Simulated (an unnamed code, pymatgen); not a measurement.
## Hf2MnBi3: diffraction from a script

Wanted: positions, intensities and indices of the lines of Hf2MnBi3. The structure is made up (other elements in a known structure type) and was relaxed with DFT (PBE) in that symmetry; it need not be stable.

Library: pymatgen 2026.9.24; kinematic powder neutron diffraction, constant wavelength, bound coherent scattering lengths of natural elements, Lorentz factor 1/(sin² θ cos θ), nuclear scattering alone.

## Run 1: neutrons of λ = 2.52 Å

File sample.cif:

```cif
data_sample
_cell_length_a 4.09510
_cell_length_b 4.09510
_cell_length_c 8.75726
_cell_angle_alpha 90.0000
_cell_angle_beta 90.0000
_cell_angle_gamma 90.0000
_space_group_name_H-M_alt 'P-4m2'
_space_group_IT_number 115
loop_
_space_group_symop_operation_xyz
  'x,y,z'
  'y,-x,-z'
  '-x,-y,z'
  '-y,x,-z'
  '-x,y,z'
  '-y,-x,-z'
  'x,-y,z'
  'y,x,-z'
loop_
_atom_site_label
_atom_site_type_symbol
_atom_site_fract_x
_atom_site_fract_y
_atom_site_fract_z
_atom_site_occupancy
  Bi1 Bi 0.000000 0.000000 0.000000 1
  Bi2 Bi 0.000000 0.500000 0.62762 1
  Hf1 Hf 0.000000 0.500000 0.26099 1
  Mn1 Mn 0.500000 0.500000 0.000000 1
```

File run.py:

```python
from pymatgen.analysis.diffraction.neutron import NDCalculator
from pymatgen.core import Structure

s = Structure.from_file("sample.cif")
print(s.composition.formula, "|", len(s), "sites | density %.3f g/cm^3" % s.density)
calc = NDCalculator(wavelength=2.52)
pat = calc.get_pattern(s, two_theta_range=(0, 80))
from math import pi
print("  2theta        Q        d        I  hkl")
for tt, d, i, hkls in zip(pat.x, pat.d_hkls, pat.y, pat.hkls):
    if i >= 0.1:
        print(f"{tt:8.3f} {2 * pi / d:8.4f} {d:8.4f} {i:8.2f}  " + " ".join("(" + " ".join(map(str, h["hkl"])) + ")x%d" % h["multiplicity"] for h in hkls))
```

```console
$ python run.py
```

```text
Hf2 Mn1 Bi3 | 6 sites | density 11.747 g/cm^3
  2theta        Q        d        I  hkl
  16.545   0.7175   8.7573    22.48  (0 0 1)x2
  33.448   1.4350   4.3786    10.67  (0 0 2)x2
  35.840   1.5343   4.0951    23.28  (1 0 0)x4
  39.713   1.6938   3.7095    41.13  (1 0 1)x8
  49.831   2.1008   2.9909    64.72  (1 0 2)x8
  51.144   2.1524   2.9191    17.64  (0 0 3)x2
  51.587   2.1699   2.8957    62.61  (1 1 0)x4
  54.555   2.2854   2.7493    46.98  (1 1 1)x8
  62.890   2.6014   2.4153    51.08  (1 1 2)x8
  64.022   2.6433   2.3770   100.00  (1 0 3)x8
  70.272   2.8699   2.1893     0.17  (0 0 4)x2
  75.600   3.0564   2.0558    11.40  (1 1 3)x8
  75.958   3.0686   2.0476    64.90  (2 0 0)x4
  78.391   3.1514   1.9938     5.95  (2 0 1)x8
```

It took 1.2 s on 4 threads of Arm Neoverse V2 (shared host), peak memory 0.16 GiB.

14 lines are printed; the strongest is 103 at 64.02° (d = 2.377 Å).

**Reading.** The cell of run 1 is tetragonal, P-4m2. In the true structure no condition holds for general hkl: the lattice is primitive. The space group sets no further condition on zones or rows. Absences alone leave P4, P-4, P4/m, P422, P4mm, P-42m, P-4m2 and P4/mmm; intensities must choose among them.

[Logs are printed without paths, hosts, clocks, repeated set-up lines and the standing remarks that a program may print on its own settings, such as how far it seeks lower states.]

[A formula made up here can match a known compound.]
